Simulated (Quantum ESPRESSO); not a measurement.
**Magnetic state of Mn3GeC from several starts**

Does Mn3GeC prefer parallel or opposed moments, or none?

Calculated with Quantum ESPRESSO 7.5; LDA; plane waves with GBRV 1.5 LDA potentials, no spin-orbit coupling.

## Step 1: Starting point

It takes space group Pm-3m (No. 221, cubic). Conventional cell: a = 3.793 Å, b = 3.793 Å, c = 3.793 Å, α = 90.00°, β = 90.00°, γ = 90.00°. Nearest to Mn lie 2 C at 1.90 Å and 8 Mn at 2.68 Å and 4 Ge at 2.68 Å. Ge has 12 Mn at 2.68 Å nearest. Nearest to C lie 6 Mn at 1.90 Å. Farther neighbours are not listed.

Structure file:

```cif
data_structure
_symmetry_space_group_name_H-M 'Pm-3m'
_symmetry_Int_Tables_number 221
_cell_length_a 3.7934
_cell_length_b 3.7934
_cell_length_c 3.7934
_cell_angle_alpha 90.000
_cell_angle_beta 90.000
_cell_angle_gamma 90.000
_cell_volume 54.58
loop_
_atom_site_label
_atom_site_type_symbol
_atom_site_symmetry_multiplicity
_atom_site_Wyckoff_symbol
_atom_site_fract_x
_atom_site_fract_y
_atom_site_fract_z
_atom_site_occupancy
Mn1 Mn 3 c 0.50000 0.00000 0.50000 1
Ge1 Ge 1 a 0.00000 0.00000 0.00000 1
C1 C 1 b 0.50000 0.50000 0.50000 1
```

The cell comes from Materials Project 2023-11-01, a database of computed structures, and need not be the stable phase.

## Step 2: Run 1 (ferro +++)

The signs are those of the starting moments on the seeded atoms, the atoms that are given a moment.

File pw.in:

```
&CONTROL
  calculation = 'scf'
  prefix = 'pwscf'
  outdir = './tmp'
  pseudo_dir = './pseudo'
  disk_io = 'nowf'
/
&SYSTEM
  ibrav = 0
  nat = 5
  ntyp = 3
  ecutwfc = 40
  ecutrho = 280
  nbnd = 47
  occupations = 'smearing'
  smearing = 'fd'
  degauss = 0.00367493
  nspin = 2
  starting_magnetization(1) = 0.2333
  starting_magnetization(2) = 0
  starting_magnetization(3) = 0
/
&ELECTRONS
  conv_thr = 1d-08
  electron_maxstep = 150
  mixing_beta = 0.3
/
ATOMIC_SPECIES
Mn     54.9380 mn_lda_v1.5.uspp.F.UPF
Ge     72.6300 ge_lda_v1.4.uspp.F.UPF
C      12.0110 c_lda_v1.2.uspp.F.UPF
CELL_PARAMETERS angstrom
   3.7933620000    0.0000000000    0.0000000000
   0.0000000000    3.7933620000    0.0000000000
   0.0000000000    0.0000000000    3.7933620000
ATOMIC_POSITIONS crystal
Mn      0.5000000000    0.0000000000    0.5000000000
Mn      0.0000000000    0.5000000000    0.5000000000
Mn      0.5000000000    0.5000000000    0.0000000000
Ge      0.0000000000    0.0000000000    0.0000000000
C       0.5000000000    0.5000000000    0.5000000000
K_POINTS automatic
8 8 8 0 0 0
```

Run with:

```bash
OMP_NUM_THREADS=1 mpirun -n 2 pw.x -nk 2 -in pw.in > pw.out
```

The program printed:

```text
Program PWSCF v.7.5 starts

     Message from routine setup:
     using ibrav=0 with symmetry is DISCOURAGED, use correct ibrav instead

     K-points division:     npool     =       2
     Subspace diagonalization in iterative solution of the eigenvalue problem:

     G-vector sticks info
     --------------------
     sticks:   dense  smooth     PW     G-vecs:    dense   smooth      PW
     Sum        1137     665    213                29039    12557    2205

     Using Slab Decomposition

     bravais-lattice index     =            0
     lattice parameter (alat)  =       7.1684  a.u.
     unit-cell volume          =     368.3575 (a.u.)^3
     number of atoms/cell      =            5
     number of atomic types    =            3
     number of electrons       =        63.00
     number of Kohn-Sham states=           47
     kinetic-energy cutoff     =      40.0000  Ry
     charge density cutoff     =     280.0000  Ry
     scf convergence threshold =      1.0E-08
     mixing beta               =       0.3000
     number of iterations used =            8  plain     mixing
     Exchange-correlation= SLA  PZ   NOGX NOGC
                           (   1   1   0   0   0   0   0)

     celldm(1)=   7.168415  celldm(2)=   0.000000  celldm(3)=   0.000000
     celldm(4)=   0.000000  celldm(5)=   0.000000  celldm(6)=   0.000000

     crystal axes: (cart. coord. in units of alat)
               a(1) = (   1.000000   0.000000   0.000000 )
               a(2) = (   0.000000   1.000000   0.000000 )
               a(3) = (   0.000000   0.000000   1.000000 )

     reciprocal axes: (cart. coord. in units 2 pi/alat)
               b(1) = (  1.000000  0.000000  0.000000 )
               b(2) = (  0.000000  1.000000  0.000000 )
               b(3) = (  0.000000  0.000000  1.000000 )

     PseudoPot. # 1 for Mn read from file:
     mn_lda_v1.5.uspp.F.UPF
     Pseudo is Ultrasoft + core correction, Zval = 15.0
     Generated by new atomic code, or converted to UPF format
     Using radial grid of  859 points,  6 beta functions with:
                l(1) =   0
                l(2) =   0
                l(3) =   1
                l(4) =   1
                l(5) =   2
                l(6) =   2
     Q(r) pseudized with  8 coefficients,  rinner =    0.950   0.950   0.950
                                                       0.950   0.950

     PseudoPot. # 2 for Ge read from file:
     ge_lda_v1.4.uspp.F.UPF
     Pseudo is Ultrasoft + core correction, Zval = 14.0
     Generated by new atomic code, or converted to UPF format
     Using radial grid of  873 points,  6 beta functions with:
                l(1) =   0
                l(2) =   0
                l(3) =   1
                l(4) =   1
                l(5) =   2
                l(6) =   2
     Q(r) pseudized with  8 coefficients,  rinner =    1.400   1.400   1.400
                                                       1.400   1.400

     PseudoPot. # 3 for C  read from file:
     c_lda_v1.2.uspp.F.UPF
     Pseudo is Ultrasoft + core correction, Zval =  4.0
     Generated by new atomic code, or converted to UPF format
     Using radial grid of  721 points,  4 beta functions with:
                l(1) =   0
                l(2) =   0
                l(3) =   1
                l(4) =   1
     Q(r) pseudized with  8 coefficients,  rinner =    1.100   1.100   1.100

     atomic species   valence    mass     pseudopotential
     Mn               15.00    54.93800     Mn( 1.00)
     Ge               14.00    72.63000     Ge( 1.00)
     C                 4.00    12.01100     C ( 1.00)

     Starting magnetic structure
     atomic species   magnetization
     Mn              0.233
     Ge              0.000
     C               0.000

     48 Sym. Ops., with inversion, found

   Cartesian axes

     site n.     atom                  positions (alat units)
         1        Mn     tau(   1) = (   0.5000000   0.0000000   0.5000000  )
         2        Mn     tau(   2) = (   0.0000000   0.5000000   0.5000000  )
         3        Mn     tau(   3) = (   0.5000000   0.5000000   0.0000000  )
         4        Ge     tau(   4) = (   0.0000000   0.0000000   0.0000000  )
         5        C      tau(   5) = (   0.5000000   0.5000000   0.5000000  )

     number of k points=    35  Fermi-Dirac smearing, width (Ry)=  0.0037
                       cart. coord. in units 2pi/alat
        k(    1) = (   0.0000000   0.0000000   0.0000000), wk =   0.0019531
        k(    2) = (   0.0000000   0.0000000   0.1250000), wk =   0.0117188
        k(    3) = (   0.0000000   0.0000000   0.2500000), wk =   0.0117188
        k(    4) = (   0.0000000   0.0000000   0.3750000), wk =   0.0117188
        k(    5) = (   0.0000000   0.0000000  -0.5000000), wk =   0.0058594
        [... 30 further k-points ...]

     Dense  grid:    29039 G-vectors     FFT dimensions: (  40,  40,  40)

     Smooth grid:    12557 G-vectors     FFT dimensions: (  30,  30,  30)

     Check: negative core charge=   -0.000054
     Generating pointlists ...
     new r_m :   0.2063 (alat units)  1.4785 (a.u.) for type    1
     new r_m :   0.2917 (alat units)  2.0909 (a.u.) for type    2
     new r_m :   0.2063 (alat units)  1.4785 (a.u.) for type    3

     Initial potential from superposition of free atoms

     starting charge      61.4991, renormalised to      63.0000
     Starting wfcs are   52 randomized atomic wfcs

     Self-consistent Calculation

     iteration #  1     ecut=    40.00 Ry     beta= 0.30
     Davidson diagonalization with overlap
     ethr =  1.00E-02,  avg # of iterations =  3.0

     total energy              =    -857.35102586 Ry
     estimated scf accuracy    <       4.00535646 Ry

     total magnetization       =     5.11 Bohr mag/cell
     absolute magnetization    =     5.55 Bohr mag/cell

     iteration #  2     ecut=    40.00 Ry     beta= 0.30
     Davidson diagonalization with overlap
     ethr =  6.36E-03,  avg # of iterations =  2.0

     total energy              =    -858.07550620 Ry
     estimated scf accuracy    <       0.63884521 Ry

     total magnetization       =     6.09 Bohr mag/cell
     absolute magnetization    =     6.81 Bohr mag/cell

     iteration #  3     ecut=    40.00 Ry     beta= 0.30
     Davidson diagonalization with overlap
     ethr =  1.01E-03,  avg # of iterations =  1.6

     total energy              =    -858.18485000 Ry
     estimated scf accuracy    <       0.10077683 Ry

     total magnetization       =     5.34 Bohr mag/cell
     absolute magnetization    =     6.09 Bohr mag/cell

     [... further iterations left out ...]

     iteration # 12     ecut=    40.00 Ry     beta= 0.30
     Davidson diagonalization with overlap
     ethr =  5.21E-09,  avg # of iterations =  2.0

     total energy              =    -858.23556084 Ry
     estimated scf accuracy    <       0.00000045 Ry

     total magnetization       =     2.89 Bohr mag/cell
     absolute magnetization    =     3.27 Bohr mag/cell

     iteration # 13     ecut=    40.00 Ry     beta= 0.30
     Davidson diagonalization with overlap
     ethr =  7.13E-10,  avg # of iterations =  2.0

     total energy              =    -858.23556108 Ry
     estimated scf accuracy    <       0.00000005 Ry

     total magnetization       =     2.89 Bohr mag/cell
     absolute magnetization    =     3.26 Bohr mag/cell

     iteration # 14     ecut=    40.00 Ry     beta= 0.30
     Davidson diagonalization with overlap
     ethr =  7.34E-11,  avg # of iterations =  2.1

     total energy              =    -858.23556111 Ry
     estimated scf accuracy    <       0.00000003 Ry

     total magnetization       =     2.89 Bohr mag/cell
     absolute magnetization    =     3.26 Bohr mag/cell

     iteration # 15     ecut=    40.00 Ry     beta= 0.30
     Davidson diagonalization with overlap
     ethr =  4.96E-11,  avg # of iterations =  1.5

     Magnetic moment per site  (integrated on atomic sphere of radius R)
     atom   1 (R=0.206)  charge= 11.8907  magn=  0.8782
     atom   2 (R=0.206)  charge= 11.8907  magn=  0.8782
     atom   3 (R=0.206)  charge= 11.8907  magn=  0.8782
     atom   4 (R=0.292)  charge= 12.3382  magn= -0.0689
     atom   5 (R=0.206)  charge=  3.0125  magn= -0.0824

     End of self-consistent calculation

     [... lines left out ...]
     the Fermi energy is    17.0015 ev

!    total energy              =    -858.23556112 Ry
     estimated scf accuracy    <          7.5E-10 Ry
     smearing contrib. (-TS)   =      -0.00225231 Ry
     internal energy E=F+TS    =    -858.23330881 Ry

     The total energy is F=E-TS. E is the sum of the following terms:
     one-electron contribution =    -364.29922729 Ry
     hartree contribution      =     226.37129383 Ry
     xc contribution           =    -139.78424725 Ry
     ewald contribution        =    -580.52112809 Ry

     total magnetization       =     2.89 Bohr mag/cell
     absolute magnetization    =     3.26 Bohr mag/cell

     convergence has been achieved in  15 iterations

=------------------------------------------------------------------------------=
   JOB DONE.
=------------------------------------------------------------------------------=
```

The job ended after 64 s (2 MPI ranks of Arm Neoverse V1, shared host; peak memory 0.31 GiB).

Spin moment in the atom's sphere by atom:

| atom | spin moment in the atom's sphere (μB) |
| --- | --- |
| Mn1 | 0.878 |
| Mn2 | 0.878 |
| Mn3 | 0.878 |
| Ge4 | -0.069 |
| C5 | -0.082 |

This step gave:

```
smearing term TS       : 0.03064 eV
magnetization          : 2.888 μB
absolute magnetization : 3.263 μB
final state            : ferromagnetic
```

[end of part 1 of 2]

[Logs and program files are shortened in this print: banners, set-up blocks, solver, clock and traceback lines can be left out without a mark of their own.]

[Logs are printed without paths, hosts, clocks, repeated set-up lines and the standing remarks that a program may print on its own settings, such as how far it seeks lower states.]

[Hosts, paths, dates, database ids (printed as entryN), source tags and the programs' standing remarks are cut or masked in the printed files.]

[Where a cell is said to come from a database of computed structures, the database is the Materials Project.]
